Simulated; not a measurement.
# Simulated STM of Pd(211), part 2 of 3

Wanted: filled- and empty-state images of Pd(211).

Plane-wave DFT, LDA, built-in PAW (the session's first sound run).

So far, work function, upper face (eV): step 2 (relaxation) 5.38.

## Step 3: Band densities for the images

This step: plane-wave DFT, LDA, built-in PAW; Tersoff-Hamann images.

In the Tersoff-Hamann model the current follows the density of the states between the Fermi level and the bias, at the tip's place. That density is a faint tail, so the mesh is dense, empty bands are added and converged tightly, and narrow windows give the spectrum.

The input, input.yaml:

```yaml
crystal:
  lattice:
    - [2.75064538, 0.0, 0.0]
    - [0.0, 6.73767764, 0.0]
    - [0.0, 0.0, 25.7344721745]
  atoms:
    - { symbol: Pd, position: [0.5, 0.0, 0.3302962634] }
    - { symbol: Pd, position: [0.0, 0.66666667, 0.3611514882] }
    - { symbol: Pd, position: [0.5, 0.33333333, 0.3920067131] }
    - { symbol: Pd, position: [0.0, 0.0, 0.4228619379] }
    - { symbol: Pd, position: [0.5, 0.6674275659, 0.4517035162] }
    - { symbol: Pd, position: [0.0, 0.3363960262, 0.4817270709] }
    - { symbol: Pd, position: [0.5, 0.00588431, 0.5129924274] }
    - { symbol: Pd, position: [0.0, 0.678476893, 0.5414244023] }
    - { symbol: Pd, position: [0.5, 0.3440879599, 0.5698117118] }
    - { symbol: Pd, position: [0.0, 0.017961474, 0.6058050195] }
    - { symbol: Pd, position: [0.5, 0.6912378722, 0.6309589195] }
    - { symbol: Pd, position: [0.0, 0.3662075118, 0.6566069646] }
kpoints:
  mp_grid: { grid: [22, 10, 1] }
hamiltonian:
  xc: lda
scf:
  occupations: { method: fermi_dirac, width: 0.05 }
  convergence: { dr2_threshold: 1.0e-09 }
  n_extra_bands: 25
efield:
  axis: 3
  dipole_correction: true
  ramp_position: 0.97
  ramp_width: 0.06
output:
  band_densities:
    - { e_range: [-0.3, 0] }
    - { e_range: [-1.0, 0] }
    - { e_range: [-2.0, 0] }
    - { e_range: [0, 0.3] }
    - { e_range: [0, 1.0] }
    - { e_range: [0, 2.0] }
    - { e_range: [-2.0, -1.8] }
    - { e_range: [-1.8, -1.6] }
    - { e_range: [-1.6, -1.4] }
    - { e_range: [-1.4, -1.2] }
    - { e_range: [-1.2, -1.0] }
    - { e_range: [-1.0, -0.8] }
    - { e_range: [-0.8, -0.6] }
    - { e_range: [-0.6, -0.4] }
    - { e_range: [-0.4, -0.2] }
    - { e_range: [-0.2, 0.0] }
    - { e_range: [0.0, 0.2] }
    - { e_range: [0.2, 0.4] }
    - { e_range: [0.4, 0.6] }
    - { e_range: [0.6, 0.8] }
    - { e_range: [0.8, 1.0] }
    - { e_range: [1.0, 1.2] }
    - { e_range: [1.2, 1.4] }
    - { e_range: [1.4, 1.6] }
    - { e_range: [1.6, 1.8] }
    - { e_range: [1.8, 2.0] }
  band_residual_tolerance: 0.0001
  dos: { projected: true, e_range: [-5, 4] }
  write_potential: true
  write_density: true
  volumetric_format: npy
```

On the command line:

```
$ dft run input.yaml --threads 4 --pin off --max-ram 6144MiB --backend cpu --events-out ev --progress --plain --runs-dir out
```

Numbers of over 12 decimals in the logs are rounded to 6 here.

What it wrote:

```text
[...]
Crystal: 12 atoms, lattice volume = 476.936 Å³
Basis set: ecut = 420 eV, 9365 PW (Γ)
Bands: 133, of which v1, the nominal top of the filled ones, is band 108 counted from 1 (107 counted from 0)
Symmetry: 2 space group operations
[...]
k-points: 72 of 220 (time reversal used)
[...]
SCF iter   1: F=—  HF=-82130.134679 eV  |F-HF|=—  |Δ(HF+E_count)|=         —  Δρ=1.32e-2  dr2=3.84e0  ethr=1.77e-3  p=-0.005 e·Å  D=-1.78e-3 V/Å  ΔV_dip=0.05 eV  dr2_dipole=1.74e-2  V_vac-E_F(+/−)=4.95/4.90 eV  ⟨swp⟩=8.3  Hψ=44242  notcnv=0  defer=573
[...]
SCF iter  15: F=-82129.960472 eV  HF=-82129.960472 eV  |F-HF|=1.75e-10  |Δ(HF+E_count)|=   1.09e-9  Δρ=1.28e-7  dr2=1.64e-10  ethr=1.00e-12  p=-0.007 e·Å  D=-2.48e-3 V/Å  ΔV_dip=0.06 eV  dr2_dipole=1.31e-12  V_vac-E_F(+/−)=5.40/5.33 eV  ⟨swp⟩=21.4  Hψ=47088  notcnv=0
SCF 1 converged in 15 iterations: F = -82129.960472 eV  dr2 = 1.64e-10
[...]
SCF converged after 15 iterations
Free energy (F): -82129.960472 eV
[...]
Internal energy: -82129.736848 eV  (E = F + TS)
E sigma→0 (E₀):  -82129.848660 eV
Entropy (-TS):   -0.223624 eV (-18.635 meV/atom)
Fermi energy:    3.859790 eV
Dipole field:    D = -0.002480 V/Å  (p = -0.006537 e·Å, saw-weighted, corrected)
Work function:   Φ+ = 5.3967 eV   Φ− = 5.3328 eV
[...]
--- Band table (eV; the first three rows and the last of 72) ---
  k-point 0: bands = [... 104 lower, 3.4643, 3.5742, 3.7669, 3.8381, 3.8511, 3.9221, 3.9684, 4.0294, ... 21 higher]
  k-point 1: bands = [... 104 lower, 3.5627, 3.5985, 3.7510, 3.8198, 3.8626, 3.9124, 3.9653, 4.0194, ... 21 higher]
  k-point 2: bands = [... 104 lower, 3.5331, 3.5850, 3.6918, 3.7017, 3.8138, 3.8669, 3.9549, 4.0041, ... 21 higher]
  k-point 71: bands = [... 104 lower, 3.9658, 3.9706, 4.0540, 4.0946, 5.5413, 5.5493, 6.3598, 6.3614, ... 21 higher]
--- Band densities, each state counted as filled ---
  window                                       electrons  max residual (eV)  cut levels
  e_range: [-0.3, 0]                            9.236364             4.4e-6           0
  e_range: [-1, 0]                             26.518182             4.4e-6           0
  e_range: [-2, 0]                             49.518182             4.4e-6           0
  e_range: [0, 0.3]                             5.490909             3.1e-5           0
  e_range: [0, 1]                               7.718182             4.9e-5           0
  e_range: [0, 2]                              11.090909             4.9e-5           0
  e_range: [-2, -1.8]                           4.227273             1.8e-6           0
  e_range: [-1.8, -1.6]                         4.718182             2.0e-6           0
  e_range: [-1.6, -1.4]                         4.736364             1.8e-6           0
  e_range: [-1.4, -1.2]                         5.045455             2.0e-6           0
  e_range: [-1.2, -1]                           4.272727             1.7e-6           0
  e_range: [-1, -0.8]                           4.945455             2.5e-6           0
  e_range: [-0.8, -0.6]                         5.190909             2.4e-6           0
  e_range: [-0.6, -0.4]                         4.845455             2.4e-6           0
  e_range: [-0.4, -0.2]                         5.254545             2.4e-6           0
  e_range: [-0.2, 0]                            6.281818             4.4e-6           0
  e_range: [0, 0.2]                             4.654545             2.6e-5           0
  e_range: [0.2, 0.4]                           1.263636             3.1e-5           0
  e_range: [0.4, 0.6]                           0.472727             3.1e-5           0
  e_range: [0.6, 0.8]                           0.709091             4.3e-5           0
  e_range: [0.8, 1]                             0.618182             4.9e-5           0
  e_range: [1, 1.2]                             0.672727             3.5e-5           0
  e_range: [1.2, 1.4]                           0.618182             4.3e-5           0
  e_range: [1.4, 1.6]                           0.600000             3.5e-5           0
  e_range: [1.6, 1.8]                           0.727273             3.3e-5           0
  e_range: [1.8, 2]                             0.754545             4.7e-5           0
```

The job ended after 2.8 min (4 threads of Intel Xeon Platinum 8488C (Sapphire Rapids), shared host; peak memory 4.7 GiB).

The column dr2 measures how far the density is from self-consistency, as an energy; F and HF (Harris–Foulkes) agree once it is small.

This step gave:

```
energy at zero smearing        : -82129.8487 eV
work function, upper face      : 5.397 eV
work function, lower face      : 5.333 eV
dipole along the normal        : -0.006537 e·Å
decay constant at -0.3 V       : 1.283 Å⁻¹
decay constant at -1 V         : 1.331 Å⁻¹
decay constant at -2 V         : 1.355 Å⁻¹
decay constant at +0.3 V       : 1.239 Å⁻¹
decay constant at +1 V         : 1.179 Å⁻¹
decay constant at +2 V         : 1.093 Å⁻¹
step between the vacuum levels : 0.06383 eV
```

Tip height over the top atom over a1 and a2. Constant current at the density 5.832e-05 e/Å^3, sample bias +2 V.

Values in Å, 12 rows by 16 columns, each cell a mean:
```
3.56 3.56 3.56 3.56 3.56 3.56 3.56 3.56 3.56 3.56 3.56 3.56 3.56 3.56 3.56 3.56
3.61 3.61 3.61 3.61 3.61 3.61 3.61 3.61 3.61 3.61 3.61 3.61 3.61 3.61 3.61 3.61
3.75 3.75 3.75 3.75 3.75 3.75 3.75 3.75 3.75 3.75 3.75 3.75 3.75 3.75 3.75 3.75
3.91 3.91 3.91 3.91 3.91 3.91 3.91 3.91 3.91 3.91 3.91 3.91 3.91 3.91 3.91 3.91
4.07 4.07 4.07 4.06 4.06 4.06 4.06 4.06 4.06 4.06 4.06 4.06 4.06 4.06 4.07 4.07
4.18 4.18 4.18 4.18 4.17 4.17 4.17 4.17 4.17 4.17 4.17 4.17 4.17 4.18 4.18 4.18
4.23 4.23 4.23 4.23 4.23 4.23 4.23 4.23 4.23 4.23 4.23 4.23 4.23 4.23 4.23 4.23
4.23 4.23 4.23 4.23 4.22 4.22 4.22 4.22 4.22 4.22 4.22 4.22 4.23 4.23 4.23 4.23
4.16 4.16 4.16 4.16 4.16 4.15 4.15 4.15 4.15 4.15 4.15 4.16 4.16 4.16 4.16 4.16
4.03 4.03 4.03 4.03 4.02 4.02 4.02 4.02 4.02 4.02 4.02 4.02 4.02 4.03 4.03 4.03
3.85 3.85 3.84 3.84 3.84 3.84 3.84 3.84 3.84 3.84 3.84 3.84 3.84 3.84 3.84 3.85
3.66 3.66 3.66 3.66 3.65 3.65 3.65 3.65 3.65 3.65 3.65 3.65 3.66 3.66 3.66 3.66
```
Columns: a1 from 0 to 0.95; rows upwards: a2 from 0 to 0.958.

Tip height over the top atom over a1 and a2. Constant current at the density 1.625e-04 e/Å^3, sample bias -0.3 V.

Ten even steps from '_' (1.68 Å) to '@' (2.89 Å):
```
________________________________________
____________..................__________
..............::::::::::::::............
....::::::::::--------------::::::::::..
::::::------------------------------::::
----------======================--------
========================================
======++++++++++++++++++++++++++++++====
++++++++++++++++++++++++++++++++++++++++
##**************************************
%%%%##############******##############%%
%%%%%%%%%%%%%%%%##########%%%%%%%%%%%%%%
@@@@@@@@@@@@%%%%%%%%%%%%%%%%%%@@@@@@@@@@
@@@@@@@@@@@@@@@@%%%%%%%%%%@@@@@@@@@@@@@@
@@@@@@@@@@@@@@@@@@%%%%%%@@@@@@@@@@@@@@@@
@@@@@@@@@@@@@@@@%%%%%%%%%%@@@@@@@@@@@@@@
@@@@@@@@@@@@%%%%%%%%%%%%%%%%%%@@@@@@@@@@
%%%%%%%%%%%%%%%%##########%%%%%%%%%%%%%%
##################******################
**************++++++++++++++************
========================================
--------::::::::::::::::::::::::::------
................__________..............
________________________________________
```
Columns: a1 from 0 to 0.95; rows upwards: a2 from 0 to 0.958.

Tip height over the top atom over a1 and a2. Constant current at the density 5.448e-04 e/Å^3, sample bias -1 V.

Ten even steps from '_' (1.76 Å) to '@' (2.85 Å):
```
________________________________________
________________________________________
________..........................______
..........::::::::::::::::::::::........
::::::::::::------------------::::::::::
----------------==========--------------
========================================
==========++++++++++++++++++++++========
++++++++++++++++++++++++++++++++++++++++
****************************************
########################################
%%%%%%%%%%%%%%%%%%######%%%%%%%%%%%%%%%%
@@@@@@@@@@@@%%%%%%%%%%%%%%%%%%@@@@@@@@@@
@@@@@@@@@@@@@@@@@@@@%%@@@@@@@@@@@@@@@@@@
@@@@@@@@@@@@@@@@@@@@@@@@@@@@@@@@@@@@@@@@
@@@@@@@@@@@@@@@@@@@@@@@@@@@@@@@@@@@@@@@@
@@@@@@@@@@@@@@@@%%%%%%%%%%@@@@@@@@@@@@@@
@@@@@@%%%%%%%%%%%%%%%%%%%%%%%%%%%%%%@@@@
%%%%%%%%%%######################%%%%%%%%
########**************************######
++++++++++++++==============++++++++++++
====--------------::::::--------------==
::::::::..........................::::::
________________________________________
```
Columns: a1 from 0 to 0.95; rows upwards: a2 from 0 to 0.958.

Tip height over the top atom over a1 and a2. Constant current at the density 7.867e-04 e/Å^3, sample bias -2 V.

Values in Å, 12 rows by 16 columns, each cell a mean:
```
1.91 1.91 1.91 1.91 1.91 1.91 1.91 1.91 1.91 1.91 1.91 1.91 1.91 1.91 1.91 1.91
1.99 1.99 2.00 2.01 2.02 2.03 2.04 2.04 2.05 2.04 2.04 2.03 2.02 2.01 2.00 1.99
2.13 2.14 2.14 2.15 2.17 2.18 2.19 2.19 2.19 2.19 2.18 2.18 2.16 2.15 2.14 2.14
2.29 2.29 2.29 2.30 2.30 2.31 2.31 2.32 2.32 2.32 2.31 2.31 2.30 2.30 2.29 2.29
2.47 2.47 2.47 2.47 2.46 2.45 2.45 2.45 2.45 2.45 2.45 2.46 2.46 2.47 2.47 2.47
2.66 2.65 2.65 2.64 2.63 2.61 2.60 2.60 2.60 2.60 2.61 2.62 2.63 2.64 2.65 2.65
2.78 2.77 2.77 2.76 2.74 2.73 2.72 2.71 2.71 2.71 2.72 2.73 2.75 2.76 2.77 2.78
2.81 2.81 2.80 2.79 2.78 2.76 2.75 2.74 2.74 2.74 2.75 2.77 2.78 2.79 2.80 2.81
2.75 2.75 2.74 2.73 2.71 2.70 2.69 2.68 2.67 2.68 2.69 2.70 2.72 2.73 2.74 2.75
2.58 2.58 2.57 2.56 2.54 2.52 2.51 2.50 2.50 2.50 2.51 2.53 2.55 2.56 2.57 2.58
2.31 2.30 2.29 2.28 2.26 2.24 2.23 2.22 2.22 2.22 2.23 2.25 2.27 2.28 2.30 2.30
2.02 2.01 2.01 2.00 1.98 1.97 1.96 1.95 1.95 1.95 1.96 1.97 1.99 2.00 2.01 2.01
```
Columns: a1 from 0 to 0.95; rows upwards: a2 from 0 to 0.958.

Density over a1 and a2. Constant height 4 Å over the top atom, sample bias -2 V.

Values in units of 1e-5 e/Å³, 12 rows by 16 columns, each cell a mean:
```
0.5 0.5 0.5 0.5 0.5 0.5 0.5 0.5 0.5 0.5 0.5 0.5 0.5 0.5 0.5 0.5
0.5 0.5 0.5 0.5 0.5 0.5 0.5 0.5 0.5 0.5 0.5 0.5 0.5 0.5 0.5 0.5
0.7 0.7 0.7 0.7 0.7 0.7 0.7 0.7 0.7 0.7 0.7 0.7 0.7 0.7 0.7 0.7
1.0 1.0 1.0 1.0 1.0 1.0 1.0 1.0 1.0 1.0 1.0 1.0 1.0 1.0 1.0 1.0
1.4 1.4 1.4 1.4 1.4 1.4 1.4 1.4 1.4 1.4 1.4 1.4 1.4 1.4 1.4 1.4
2.0 2.0 2.0 1.9 1.9 1.9 1.9 1.9 1.9 1.9 1.9 1.9 1.9 1.9 2.0 2.0
2.4 2.4 2.4 2.4 2.3 2.3 2.3 2.3 2.3 2.3 2.3 2.3 2.4 2.4 2.4 2.4
2.5 2.5 2.5 2.5 2.5 2.4 2.4 2.4 2.4 2.4 2.4 2.4 2.5 2.5 2.5 2.5
2.2 2.2 2.2 2.2 2.2 2.1 2.1 2.1 2.1 2.1 2.1 2.1 2.2 2.2 2.2 2.2
1.6 1.6 1.6 1.6 1.6 1.6 1.6 1.5 1.5 1.6 1.6 1.6 1.6 1.6 1.6 1.6
1.1 1.0 1.0 1.0 1.0 1.0 1.0 1.0 1.0 1.0 1.0 1.0 1.0 1.0 1.0 1.0
0.7 0.7 0.7 0.7 0.7 0.7 0.7 0.6 0.6 0.6 0.7 0.7 0.7 0.7 0.7 0.7
```
Columns: a1 from 0 to 0.95; rows upwards: a2 from 0 to 0.958.

The local density of states 4 A over the top atom by energy, zero at the Fermi level; values in e/(Å³ eV):

| energy (eV) | mean over the cell | over Pd (atom 12) |
| --- | --- | --- |
| -1.90 | 2.0e-6 | 3.6e-6 |
| -1.70 | 2.5e-6 | 3.1e-6 |
| -1.50 | 3.4e-6 | 5.2e-6 |
| -1.30 | 3.7e-6 | 6.0e-6 |
| -1.10 | 5.0e-6 | 8.5e-6 |
| -0.90 | 8.2e-6 | 1.5e-5 |
| -0.70 | 1.4e-5 | 2.7e-5 |
| -0.50 | 9.5e-6 | 1.8e-5 |
| -0.30 | 6.6e-6 | 1.3e-5 |
| -0.10 | 1.3e-5 | 2.6e-5 |
| 0.10 | 1.3e-5 | 2.4e-5 |
| 0.30 | 1.9e-5 | 3.2e-5 |
| 0.50 | 1.4e-5 | 2.4e-5 |
| 0.70 | 2.4e-5 | 3.9e-5 |
| 0.90 | 1.5e-5 | 2.4e-5 |
| 1.10 | 3.2e-5 | 5.2e-5 |
| 1.30 | 1.4e-5 | 2.2e-5 |
| 1.50 | 3.8e-5 | 6.3e-5 |
| 1.70 | 3.1e-5 | 5.3e-5 |
| 1.90 | 9.1e-5 | 1.5e-4 |

States from 0 to 0.3 eV. The planar mean of the window's density by height over the top atom:

```csv
height over the top atom (Å),planar mean of the window's density (e/Å³)
1.50,0.00135
1.75,7.9e-4
2.00,4.5e-4
2.25,2.5e-4
2.50,1.4e-4
2.75,7.8e-5
3.00,4.3e-5
3.25,2.3e-5
3.50,1.3e-5
3.75,6.8e-6
4.00,3.7e-6
4.25,2.0e-6
4.50,1.1e-6
4.75,5.7e-7
5.00,3.0e-7
5.25,1.6e-7
5.50,8.7e-8
5.75,4.7e-8
6.00,2.5e-8
6.25,1.4e-8
6.50,7.3e-9
6.75,3.9e-9
7.00,2.1e-9
```

Projected DOS per atom over height of the atomic layer and energy from the Fermi level. Layers: Pd Pd Pd Pd Pd Pd Pd Pd Pd Pd Pd Pd from below.

Ten even steps from '0' (0.01 states/eV) to '9' (3.23 states/eV), each cell a mean:
```
000000000000
000000000000
000000000000
000000000000
000000000000
000000000000
000000000000
000000000000
000000000000
555555555445
775665665576
976544445678
865444444567
955444444657
766444344666
776545544677
567677765755
454455554555
344544445455
245643345443
134664556442
013577777331
```
Columns: height of the atomic layer (Å) from 8.5 to 16.9 (not evenly spaced); rows upwards: energy from the Fermi level (eV) from -4.97 to 3.92.

Band density in the cb plane at fractional x = 0.000, with atoms of Pd within 0.2 Å of it.

Ten steps, logarithmic in the rise over the least value, from '0' (0.00 Å⁻³) to '9' (0.55 Å⁻³), each cell a mean:
```
00001111101479985200110036897521000000000000
00000110000257864100000024665310000000000000
00000001222124431000123322232100000000000000
00000012566411110001357642101011000000000000
00000124798741011002589974101111100000000000
00000136899851011103699985101111100000000000
00000136899741011102589874101111100000000000
00000134678530000001367642000011110000000000
00000012344310001222123310001244321000000000
00000001111100013566410000003577642100000000
00000000011110135899630000015888853100000000
00000000011111147999730011016898853100000000
00000000001110137998630011014787642100000000
00000000000000025786410000111355321000000000
00000000000012322343100012332122210000000000
00000111100135653111000024676321100000000000
00001111100368985200100036898531000000000000
00001111101479996201110037898631000000000000
```
Columns run along c (16.0 Å, from fractional 0.23 to 0.85 of the cell), rows up along b (6.7 Å). Atoms in or near the plane, at fractional coordinates: Pd at (0.36, 0.67), Pd at (0.42, 0.00), Pd at (0.48, 0.34), Pd at (0.54, 0.68), Pd at (0.61, 0.02), Pd at (0.66, 0.37).

Band density in the cb plane at fractional x = 0.000, with atoms of Pd within 0.2 Å of it.

Values in Å⁻³, 10 rows by 16 columns, each cell a mean:
```
0.0 0.0 0.0 0.0 0.3 0.7 0.0 0.0 0.0 0.4 0.4 0.0 0.0 0.0 0.0 0.0
0.0 0.0 0.0 0.1 0.0 0.1 0.0 0.0 0.1 0.0 0.0 0.0 0.0 0.0 0.0 0.0
0.0 0.0 0.1 0.9 0.3 0.0 0.0 0.3 0.7 0.0 0.0 0.0 0.0 0.0 0.0 0.0
0.0 0.0 0.2 1.3 0.4 0.0 0.0 0.3 0.8 0.1 0.0 0.0 0.0 0.0 0.0 0.0
0.0 0.0 0.1 0.2 0.1 0.0 0.0 0.1 0.1 0.0 0.0 0.1 0.0 0.0 0.0 0.0
0.0 0.0 0.0 0.0 0.0 0.0 0.4 0.1 0.0 0.0 0.4 0.7 0.1 0.0 0.0 0.0
0.0 0.0 0.0 0.0 0.0 0.1 0.9 0.4 0.0 0.0 0.6 1.1 0.1 0.0 0.0 0.0
0.0 0.0 0.0 0.0 0.0 0.0 0.4 0.1 0.0 0.0 0.1 0.2 0.0 0.0 0.0 0.0
0.0 0.0 0.0 0.0 0.1 0.2 0.0 0.0 0.0 0.2 0.2 0.0 0.0 0.0 0.0 0.0
0.0 0.0 0.0 0.0 0.5 0.9 0.0 0.0 0.0 0.9 0.7 0.0 0.0 0.0 0.0 0.0
```
Columns run along c (16.0 Å, from fractional 0.23 to 0.85 of the cell), rows up along b (6.7 Å). Atoms in or near the plane, at fractional coordinates: Pd at (0.36, 0.67), Pd at (0.42, 0.00), Pd at (0.48, 0.34), Pd at (0.54, 0.68), Pd at (0.61, 0.02), Pd at (0.66, 0.37).

[end of part 2 of 3]

[Logs are printed without paths, hosts, clocks, repeated set-up lines and the standing remarks that a program may print on its own settings, such as how far it seeks lower states.]

[Hosts, paths, dates, database ids (printed as entryN), source tags and the programs' standing remarks are cut or masked in the printed files.]
